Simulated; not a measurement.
# WS2/WSe2 (heterobilayer): band edges against the vacuum level

Wanted: ionisation potential and electron affinity of WS2/WSe2 (heterobilayer) from density functionals and G0W0.

Main program and level: unnamed code; density functionals and G0W0, plane waves, PAW, Coulomb interaction cut off across the vacuum.

## 1. Starting point

The cell holds 6 atoms: 2 W, 2 S and 2 Se. Cell: a = 3.217 Å, b = 3.217 Å, c = 42.200 Å, α = 90.0°, β = 90.0°, γ = 120.0°. Regions: layer 1 (WS2), 3 atoms (1 W and 2 S); layer 2 (WSe2), 3 atoms (1 W and 2 Se). Vacuum lies along c.

The structure was relaxed with PBE-D3(BJ). In the band run's own cell and settings the largest force is 0.13 eV/Å. The runs that relaxed it are not among those shown. Spin-orbit coupling is left out unless a step names it. The default PAW set here is soft_1. Its files were made with PBE. The Coulomb interaction is cut off across the vacuum.

## 2. PBE, 9×9×1 mesh

Levels along a band path, at the cheap level, show where the edges lie and whether the meshes to come will hold them.

This step: DFT, PBE, plane waves, PAW.

The input, input.yaml:

```yaml
crystal:
  lattice:
    - [3.2170112276, 0.0, 0.0]
    - [-1.6085056138, 2.7860134473, 0.0]
    - [0.0, 0.0, 42.2]
  atoms:
    - { symbol: W, position: [0.3333333333, 0.6666666667, 0.4241978295] }
    - { symbol: S, position: [0.6666666667, 0.3333333333, 0.4610241516] }
    - { symbol: S, position: [0.6666666667, 0.3333333333, 0.3873417109] }
    - { symbol: W, position: [0.6666666667, 0.3333333333, 0.5721357674] }
    - { symbol: Se, position: [0.3333333333, 0.6666666667, 0.6126582891] }
    - { symbol: Se, position: [0.3333333333, 0.6666666667, 0.5316346086] }
  periodic: [true, true, false]
kpoints:
  mp_grid: { grid: [9, 9, 1] }
  band_path:
    path:
      - [0, 0, 0]
      - [0.5, 0, 0]
      - [0.3333333333333, 0.3333333333333, 0]
      - [0, 0, 0]
    npoints: 10
hamiltonian:
  xc: pbe
  pseudopotentials: { kind: paw, paw: { folder: "./paw" } }
scf:
  occupations: { method: fermi_dirac, width: 0.02 }
  n_extra_bands: 6
output:
  eigenvalues: true
  forces: true
  stress: true
  write_density: true
  write_potential: true
  elf: true
  volumetric_format: npy
```

Started as:

```console
> dft run input.yaml --threads 3 --pin off --max-ram 92160MiB --backend cuda --events-out ev --progress --plain --runs-dir out --devices 1 --max-vram 13GiB
```

Numbers of over 12 decimals in the logs are rounded to 6 here.

The log of the run:

```text
scf.n_extra_bands = 6 over 36 filled bands (N_el = 72.0): the run solves 42 bands
GPUs: using 1 of 1 available (devices: 1).
Engine: dft, x86_64-unknown-linux-gnu
Pseudopotentials: kind: paw
Pseudopotential: W, paw, valence charge 14, recommended cutoff 420 eV (normal), <dir>
Pseudopotential: S, paw, valence charge 6, recommended cutoff 420 eV (normal), <dir>
Pseudopotential: Se, paw, valence charge 16, recommended cutoff 420 eV (normal), <dir>
Functional definition: PBE
  parameter kappa = 0.804
  parameter beta = 0.066725
  exchange = pbe_x(kappa = kappa, mu = beta*pi^2/3)
  correlation = pbe_c(beta = beta)
device memory: the entry about to start is reckoned to put 6.1 GiB on a device that reports 52.6 GiB free (of which the cap on the GPU budget leaves the run 13.0 GiB)
GPU FFT provider: cuFFT
GPU libraries: cuBLAS 13.8.2, cuFFT 12.4.0, cuSOLVER 12.3.4
Crystal: 6 atoms, lattice volume = 378.223 Å³
Basis set: ecut = 420 eV, 7521 PW (Γ), exchange–correlation on 48×48×576 points (8 copies of the dense FFT grid, shifted against one another)
Bands: 42, of which v1, the nominal top of the filled ones, is band 36 counted from 1 (35 counted from 0)
Symmetry: 6 space group operations
Space group: P3m1 (ITA 156), of the structure as read, at distance tolerance 7.2e-5 Å
k-points: 12 of 81 (time reversal used)
Non-local potential: W, projectors of the file, l = 0: 3, l = 1: 2, l = 2: 2, l = 3: 1
Non-local potential: S, projectors of the file, l = 0: 2, l = 1: 2, l = 2: 1
Non-local potential: Se, projectors of the file, l = 0: 2, l = 1: 2, l = 2: 3, l = 3: 1
PAW form: soft (Blöchl's): semilocal exchange-correlation on the pseudo side does not see the compensation charge
PAW one-centre angular grid: W, 590 points (default); XC on 64 Gauss nodes
PAW one-centre angular grid: S, 110 points (default); XC on 64 Gauss nodes
PAW one-centre angular grid: Se, 590 points (default); XC on 64 Gauss nodes
Initial wavefunctions: pseudopotential atomic-orbital guess
GPU buffer pool allocated for 165888 grid points (all kernels)
GPU transforms: local potential and band sums: pruned to the plane-wave sphere, on 24×24×288
Functional: x = pbe(κ = 0.804, μ = 0.219515), c = pbe(β = 0.066725)
SCF iter   1: F=—  HF=-33518.868756 eV  |F-HF|=—  |Δ(HF+E_count)|=         —  Δρ=2.25e-2  dr2=2.67e0  ethr=3.10e-3  ⟨swp⟩=15.3  Hψ=3270  notcnv=0
preconditioner: auto → Resta (q_TF=auto, 2.069 Å⁻¹)  ε∞=2.9  [insulator: Δε(μ)=1.177 eV  Ē_g=8.419 eV  σ=0.020 eV  W_gap=1.00  n_scr=26 (ndim 8)  ℏωp=11.5 eV  f_vac=0.687  D(μ)=0.00/eV (n_scr^D=0)  ε∞_Penn≈2.9  vacuum switching on, ρ_ref=5.1e-3 e/Å³]
SCF iter   2: F=—  HF=-33518.255573 eV  |F-HF|=—  |Δ(HF+E_count)|=   6.13e-1  Δρ=1.09e-2  dr2=6.29e-1  ethr=3.10e-3  ⟨swp⟩=3.4  Hψ=967  notcnv=0  defer=19
SCF iter   3: F=—  HF=-33518.179593 eV  |F-HF|=—  |Δ(HF+E_count)|=   7.60e-2  Δρ=6.05e-3  dr2=2.61e-1  ethr=8.74e-4  ⟨swp⟩=3.9  Hψ=1280  notcnv=0  defer=19
SCF iter   4: F=—  HF=-33518.149442 eV  |F-HF|=—  |Δ(HF+E_count)|=   3.02e-2  Δρ=2.04e-3  dr2=3.11e-2  ethr=3.62e-4  ⟨swp⟩=4.4  Hψ=1110  notcnv=0  defer=19
SCF iter   5: F=—  HF=-33518.149677 eV  |F-HF|=—  |Δ(HF+E_count)|=   2.35e-4  Δρ=1.17e-3  dr2=3.26e-2  ethr=4.32e-5  ⟨swp⟩=5.7  Hψ=1102  notcnv=0  defer=17
SCF iter   6: F=—  HF=-33518.147648 eV  |F-HF|=—  |Δ(HF+E_count)|=   2.03e-3  Δρ=6.55e-4  dr2=6.18e-3  ethr=4.32e-5  ⟨swp⟩=3.5  Hψ=743  notcnv=0  defer=17
SCF iter   7: F=—  HF=-33518.147163 eV  |F-HF|=—  |Δ(HF+E_count)|=   4.85e-4  Δρ=1.96e-4  dr2=3.89e-4  ethr=8.58e-6  ⟨swp⟩=2.8  Hψ=777  notcnv=0  defer=17
SCF iter   8: F=—  HF=-33518.147154 eV  |F-HF|=—  |Δ(HF+E_count)|=   9.29e-6  Δρ=1.22e-4  dr2=2.52e-4  ethr=5.40e-7  ⟨swp⟩=3.2  Hψ=1000  notcnv=0  defer=17
SCF iter   9: F=—  HF=-33518.147148 eV  |F-HF|=—  |Δ(HF+E_count)|=   5.15e-6  Δρ=6.02e-5  dr2=2.44e-5  ethr=3.50e-7  ⟨swp⟩=2.7  Hψ=716  notcnv=0  defer=17
SCF iter  10: F=—  HF=-33518.147519 eV  |F-HF|=—  |Δ(HF+E_count)|=   3.71e-4  Δρ=1.81e-5  dr2=1.58e-6  ethr=3.39e-8  ⟨swp⟩=3.5  Hψ=873  notcnv=0  defer=17
SCF iter  11: F=—  HF=-33518.147520 eV  |F-HF|=—  |Δ(HF+E_count)|=   9.18e-7  Δρ=4.73e-6  dr2=1.66e-7  ethr=2.20e-9  ⟨swp⟩=3.2  Hψ=1082  notcnv=0  defer=17
SCF iter  12: F=-33518.147520 eV  HF=-33518.147520 eV  |F-HF|=2.19e-8  |Δ(HF+E_count)|=   1.08e-7  Δρ=2.30e-6  dr2=4.42e-8  ethr=1.39e-10  ⟨swp⟩=29.3  Hψ=6301  notcnv=0
SCF 1 converged in 12 iterations: F = -33518.147520 eV  dr2 = 4.42e-8
[...]
device memory: the entry about to start is reckoned to put 4.0 GiB on a device that reports 49.1 GiB free (of which the cap on the GPU budget leaves the run 13.0 GiB)
NSCF: frozen V_eff on 31 k-points
WARN: The output density's exchange-correlation potential varies sharply where the density is thin. Do not read a vacuum level from v_tot or v_xc, or from such a field of the output density. On a cell that repeats whose density bears no net charge and no dipole along the vacuum's axis use v_es (v_loc + v_h of the components); under efield.dipole_correction with no amplitude use v_es + v_field, which holds any externa [...]
SCF converged after 12 iterations
Free energy (F): -33518.147520 eV
Harris-Foulkes:  -33518.147520 eV  (|F-HF|=2.19e-8)
Internal energy: -33518.147520 eV  (E = F + TS)
E sigma→0 (E₀):  -33518.147520 eV
Fermi energy:    -4.549324 eV
--- Per-component energies (eV) ---
  E_band       = -2278.251128
  E_kinetic    = 1279.280407
  E_local      = -361739.617344  (includes V_loc(G=0)·N_el)
  E_nonlocal   = -690.163019
  E_hartree    = 180201.035025
  E_xc         = -884.957062
  E_vxc        = -811.127674  (∫ρ·V_xc dr)
  E_paw        = -22632.053569  (= ΣΔE_a)
  E_vpaw       = -718.672193  (= ΣTr[D̂ρ^β])
  E_aug_tail   = -0.000422  (compensation charges beyond the density's cutoff)
  E_ewald      = 170948.328462
  E_smearing   = -0.000000  (= −TS)
  E_closure    = 0.000000  (closes the sum)
  Σ components = -33518.147520   (vs F -33518.147520, Δ=0.00e0)
--- Forces (eV/Å), atoms counted from 1 ---
  atom   1  W      0.00000000     0.00000000    -0.09008427
  atom   2  S      0.00000000    -0.00000000    -0.02311435
  atom   3  S      0.00000000     0.00000000    -0.11300579
  atom   4  W      0.00000000    -0.00000000     0.07473365
  atom   5  Se     0.00000000     0.00000000     0.13216620
  atom   6  Se     0.00000000     0.00000000     0.01930608
  max |Σ_I F_I| component: 1.52e-6 eV/Å
--- 2D stress c σ (N/m, compression-positive) ---
        4.305575      -0.000000       0.000000
        0.000000       4.305575       0.000000
        0.000000       0.000000       0.000000
  P = ½ c Tr σ = 4.3056 N/m
--- Band table (eV; the first three rows and the last of 12) ---
  k-point 0: bands = [... 32 lower, -5.9986, -5.9986, -5.8489, -5.1046, -2.9244, -2.9244, -2.7338, -2.7338, ... 2 higher]
  k-point 1: bands = [... 32 lower, -6.3262, -6.1223, -5.8706, -5.3737, -3.0607, -2.9984, -2.9049, -2.5716, ... 2 higher]
  k-point 2: bands = [... 32 lower, -6.6339, -6.4865, -6.3225, -5.9874, -3.4385, -3.1895, -3.0298, -2.6923, ... 2 higher]
  k-point 11: bands = [... 32 lower, -7.9150, -7.5714, -5.7534, -5.0388, -4.0602, -3.0599, -2.7233, -2.0399, ... 2 higher]
```

Run time: 16 s. Hardware: 1 × NVIDIA H100 80GB HBM3 (shared by 6 runs) with 3 threads of AMD EPYC 7R13 (Zen 3), shared host; peak memory 1.1 GiB; 14 s of CPU time.

In the SCF lines HF is the Harris–Foulkes energy and dr2 the Hartree energy of the density residual, in eV; the loop may stop once dr2 is under the threshold and the program's other checks hold. Hψ counts applications of the Hamiltonian.

Numbers from this step:

```
filled bands                    : 36
gap                             : 0.9786 eV
valence top at                  : K
conduction bottom at            : K
least direct gap                : 0.9786 eV
cell height                     : 42.2 Å
thickness between outer atoms   : 9.508 Å
ionisation potential (top face) : 4.991 eV
electron affinity (top face)    : 4.012 eV
```

The gap is direct, at (0.333, 0.333, 0.000).

The planar mean of the electrostatic potential energy oscillates, so the rows of the table below give means over windows of 1 Å about each position, cut where the curve ends. Its maxima inside the range that stand out by 2 % of the span (Å: eV): -4.1: -12.4, -2.3: -12.5, -0.1: -1.09. Its minima: -4.5: -14.1, -3.2: -20.0, -1.8: -14.1, 3.1: -19.2.

The planar mean of the electrostatic potential energy by height above the sheet's middle; means over each step:

```csv
height above the sheet's middle (Å),planar mean of the electrostatic potential energy (eV)
-11,0.0477
-10,0.0477
-9,0.0475
-8,0.0444
-7,-0.0187
-6,-1.48
-5,-11.4
-4,-14.4
-3,-18.3
-2,-13.5
-1,-7.12
0,-1.98
1,-8.00
2,-11.0
3,-17.9
4,-11.5
5,-8.31
6,-2.05
7,-0.148
8,-0.0532
9,-0.0480
10,-0.0477
11,-0.0477
```

## 3. HSE06, 9×9×1 mesh

The screened hybrid is the usual rung above semilocal functionals: a quarter of exact exchange, cut off beyond a few ångström.

This step: DFT, HSE06, plane waves, PAW.

input.yaml, as its differences from that of step 2:

```diff
@@ -16,13 +16,9 @@
   band_path:
-    path:
-      - [0, 0, 0]
-      - [0.5, 0, 0]
-      - [0.3333333333333, 0.3333333333333, 0]
-      - [0, 0, 0]
-    npoints: 10
+    path: [[0.0, 0.0, 0.0], [0.5, 0.0, 0.0], [0.3333333333, 0.3333333333, 0.0]]
+    npoints: 1
 hamiltonian:
-  xc: pbe
+  xc: hse06
   pseudopotentials: { kind: paw, paw: { folder: "./paw" } }
 scf:
-  occupations: { method: fermi_dirac, width: 0.02 }
+  occupations: { method: fixed }
   n_extra_bands: 6
@@ -30,7 +26 @@
   eigenvalues: true
-  forces: true
-  stress: true
-  write_density: true
-  write_potential: true
-  elf: true
-  volumetric_format: npy
```

The log of the run:

```text
[...]
GPUs: using 1 of 1 available (devices: 1).
[...]
davidson cushion auto → on  (no smearing: the cushion is to keep the highest requested band from converging to the state above it; pin scf.eigensolver.cushion to override)
[...]
GPU FFT provider: cuFFT
GPU libraries: cuBLAS 13.8.2, cuFFT 12.4.0, cuSOLVER 12.3.4
Crystal: 6 atoms, lattice volume = 378.223 Å³
Basis set: ecut = 420 eV, 7521 PW (Γ)
Bands: 42, of which v1, the nominal top of the filled ones, is band 36 counted from 1 (35 counted from 0)
[... 1 set-up line left out ...]
[...]
k-points: 12 of 81 (time reversal used)
[...]
GPU buffer pool allocated for 165888 grid points (all kernels)
[...]
iter 1 solved again at ethr=3.57e-3 eV; its pass at ethr=1.00e-1 eV (dr2=2.57e0 eV) is discarded
[...]
NSCF: frozen V_eff on 3 k-points
hybrid SCF converged: 2 outer / 15 inner (+13 warm-up), last move |dexx| = 2.87e-6 eV, tail = 1.14e-7 eV
Stability not checked: this state was not tested for a lower state beside it, because the functional holds exact exchange (a hybrid, or Hartree-Fock), whose exchange loop this test does not read (fock_operator; see scf.lower_state_search)
Free energy (F): -33524.030573 eV
Frozen-core exchange: fock
[...]
Internal energy: -33524.030573 eV  (E = F + TS)
E sigma→0 (E₀):  -33524.030573 eV
Fermi energy:    -5.410714 eV
[...]
--- Band table (eV; the first three rows and the last of 12) ---
  k-point 0: bands = [... 32 lower, -6.5014, -6.5014, -6.3112, -5.5024, -2.6315, -2.6315, -2.4739, -2.4739, ... 2 higher]
  k-point 1: bands = [... 32 lower, -6.8690, -6.6773, -6.3505, -5.8032, -2.8182, -2.7187, -2.6667, -2.2410, ... 2 higher]
  k-point 2: bands = [... 32 lower, -7.2737, -7.1118, -6.8627, -6.4888, -3.2522, -2.9795, -2.8066, -2.3878, ... 2 higher]
  k-point 11: bands = [... 32 lower, -8.7486, -8.3182, -6.1690, -5.4107, -4.0245, -2.9093, -2.4426, -1.6718, ... 2 higher]
  the weakly bound empty levels are not read free of the cell's end (exact_exchange)
```

It took 87 s on 1 × NVIDIA H100 80GB HBM3 (shared by 6 runs) with 3 threads; peak memory 2 GiB.

This step gave:

```
gap                             : 1.386 eV
valence top at                  : K
conduction bottom at            : K
least direct gap                : 1.386 eV
cell height                     : 42.2 Å
thickness between outer atoms   : 9.508 Å
ionisation potential (top face) : 5.381 eV
electron affinity (top face)    : 3.995 eV
exact-exchange fraction         : 0.25
```

The gap stands +0.41 eV against PBE.

## 4. G0W0@PBE, 339 bands, 9×9×1 mesh

Now the one-shot GW correction: screening in the RPA, then the self-energy of the levels asked for.

This step: G0W0 on PBE, plane waves, PAW.

input.yaml, as its differences from that of step 3:

```diff
@@ -15,7 +15,4 @@
   mp_grid: { grid: [9, 9, 1] }
-  band_path:
-    path: [[0.0, 0.0, 0.0], [0.5, 0.0, 0.0], [0.3333333333, 0.3333333333, 0.0]]
-    npoints: 1
 hamiltonian:
-  xc: hse06
+  xc: pbe
   pseudopotentials: { kind: paw, paw: { folder: "./paw" } }
@@ -23,4 +20,7 @@
   occupations: { method: fixed }
-  n_extra_bands: 6
-output:
-  eigenvalues: true
+gw:
+  n_empty_bands: 303
+  ecut_chi: 50
+  qp_bands: [v2, c2]
+  qp_kpoints: band_edges
+  screening: { model: contour_deformation }
```

The log of the run:

```text
GPUs: using 1 of 1 available (devices: 1).
[...]
GPU FFT provider: cuFFT
GPU libraries: cuBLAS 13.8.2, cuFFT 12.4.0, cuSOLVER 12.3.4
Crystal: 6 atoms, lattice volume = 378.223 Å³
Basis set: ecut = 420 eV, 7521 PW (Γ)
Bands: 44, of which v1, the nominal top of the filled ones, is band 36 counted from 1 (35 counted from 0)
[... 1 set-up line left out ...]
[...]
k-points: 12 of 81 (time reversal used)
[...]
1    38     -2.9983   -13.7672    -3.7336   -18.2757  0.7477    -2.2068    -2.2233  root
[...]
11    35     -5.7533   -18.7376     0.6754   -18.1540  0.7482    -5.6617    -5.6615  root
    11    36     -5.0386   -18.3547     0.7294   -17.6838  0.7504    -4.9803    -4.9802  root
    11    37     -4.0602   -15.7759    -3.1884   -19.7055  0.7489    -3.3071    -3.3190  root
    11    38     -3.0597   -15.7499    -3.4940   -19.9659  0.7463    -2.3256    -2.3376  root
[key lines of the parts left out:]
SCF converged after 12 iterations
Free energy (F): -33518.147569 eV
Fermi energy:    -5.038641 eV
```

Wall time 68 s (1 × NVIDIA H100 80GB HBM3 (shared by 6 runs) with 3 threads); peak memory 2 GiB.

Numbers from this step:

* bands summed: 339
* plane waves in the screening matrix: 283
* G0W0 gap on the mesh: 1.661 eV
* k of the valence top: 0.3333, 0.3333, 0
* k of the conduction bottom: 0.3333, 0.3333, 0
* starting gap on the mesh: 0.9785 eV
* least direct G0W0 gap on the computed points: 1.661 eV

The gap on the mesh goes from 0.98 eV to 1.66 eV, a correction of +0.68 eV. Between the two edge states, bare exchange in place of the xc potential would open the gap by 4.60 eV, and correlation takes back 3.92 eV.

## 5. G0W0@PBE, 769 bands, 9×9×1 mesh

Another rung: the empty bands reach about as high as the screening cutoff, so the two stay in balance.

input.yaml, as its differences from that of step 4:

```diff
@@ -20,5 +20,6 @@
   occupations: { method: fixed }
+  convergence: { dr2_threshold: 1.0e-10 }
 gw:
-  n_empty_bands: 303
-  ecut_chi: 50
+  n_empty_bands: 733
+  ecut_chi: 90.0
   qp_bands: [v2, c2]
```

The log of the run:

```text
GPUs: using 1 of 1 available (devices: 1).
[...]
GPU FFT provider: cuFFT
GPU libraries: cuBLAS 13.8.2, cuFFT 12.4.0, cuSOLVER 12.3.4
Crystal: 6 atoms, lattice volume = 378.223 Å³
Basis set: ecut = 420 eV, 7521 PW (Γ)
Bands: 44, of which v1, the nominal top of the filled ones, is band 36 counted from 1 (35 counted from 0)
[... 1 set-up line left out ...]
[...]
k-points: 12 of 81 (time reversal used)
[...]
1    38     -2.9981   -13.7672    -4.0175   -18.2758  0.7418    -2.5010    -2.5070  root
[...]
11    35     -5.7531   -18.7374     0.3966   -18.1539  0.7429    -5.9406    -5.9400  root
    11    36     -5.0387   -18.3548     0.4523   -17.6839  0.7455    -5.2581    -5.2574  root
    11    37     -4.0599   -15.7758    -3.4820   -19.7055  0.7423    -3.6083    -3.6122  root
    11    38     -3.0597   -15.7499    -3.7944   -19.9659  0.7396    -2.6344    -2.6381  root
[key lines of the parts left out:]
SCF converged after 17 iterations
Free energy (F): -33518.147569 eV
Fermi energy:    -5.038652 eV
```

Elapsed: 2.3 min, on 1 × NVIDIA H100 80GB HBM3 (shared by 6 runs) with 3 threads; peak memory 3.8 GiB.

This step gave:

| Quantity | Value |
| --- | --- |
| bands summed | 769 |
| plane waves in the screening matrix | 791 |
| G0W0 gap on the mesh | 1.645 eV |
| k of the valence top | 0.3333, 0.3333, 0 |
| k of the conduction bottom | 0.3333, 0.3333, 0 |
| starting gap on the mesh | 0.9788 eV |
| least direct G0W0 gap on the computed points | 1.645 eV |

Against the run with 9×9×1 mesh, 303 empty bands, screening to 50 eV, the gap moves by −0.016 eV.

## 6. Edges on one scale

Energies in eV below the vacuum level of the top face. Times are wall times on 1 × NVIDIA H100 80GB HBM3 (shared by 6 runs) with 3 threads of AMD EPYC 7R13 (Zen 3), shared host. The host was busy with other work, so they are no guide to cost.

| level | mesh | ionisation potential | electron affinity | difference | time |
| --- | --- | --- | --- | --- | --- |
| PBE | 9×9×1 | 4.99 | 4.01 | 0.98 | 16 s |
| HSE06 | 9×9×1 | 5.38 | 3.99 | 1.39 | 87 s |
| G0W0@PBE, 339 bands | 9×9×1 | 4.93 | 3.27 | 1.66 | 68 s |
| G0W0@PBE, 769 bands | 9×9×1 | 5.21 | 3.56 | 1.65 | 2.3 min |

## 7. Outcome

```
PBE                                           : IP 4.99 eV, EA 4.01 eV
HSE06                                         : IP 5.38 eV, EA 3.99 eV
G0W0@PBE, 769 bands (short of the band limit) : IP 5.21 eV, EA 3.56 eV
estimated G0W0 limit                          : IP 5.43 eV, EA 3.80 eV
known limits                                  : not at the basis limit; coarse mesh for a sheet; no spin-orbit coupling
```

**Reading.** From 339 to 769 bands the ionisation potential grows by +0.28 eV while the gap changes by −0.02 eV. A line in one over the bands estimates limits of 5.43 eV and 3.80 eV. Against PBE, G0W0 at that limit moves the valence edge by −0.44 eV and the conduction edge by +0.22 eV. The sheet has a dipole: the vacuum levels of its two faces differ (by 0.10 eV in one of the runs), so the bottom face's values shift. Absolute G0W0 levels, the valence edge above all, usually converge more slowly with bands than the gap, and all values hold for this one mesh. The mesh in the plane is coarse for a sheet; gap and any exciton binding can still move on denser ones. The many-body steps are scalar-relativistic: spin-orbit coupling is not in them.

[Paths, hosts, dates, memory and timing lines, banners, echoed tables and standing remarks are left out of the program output.]

[Logs are printed without paths, hosts, clocks, repeated set-up lines and the standing remarks that a program may print on its own settings, such as how far it seeks lower states.]

[Runs of the session that timed out or met a known fault of the program may be left out.]

[Cells called generated may have been cut or substituted from an entry of the Crystallography Open Database or the Materials Project.]

[Hosts, paths, dates, database ids (printed as entryN), source tags and the programs' standing remarks are cut or masked in the printed files.]
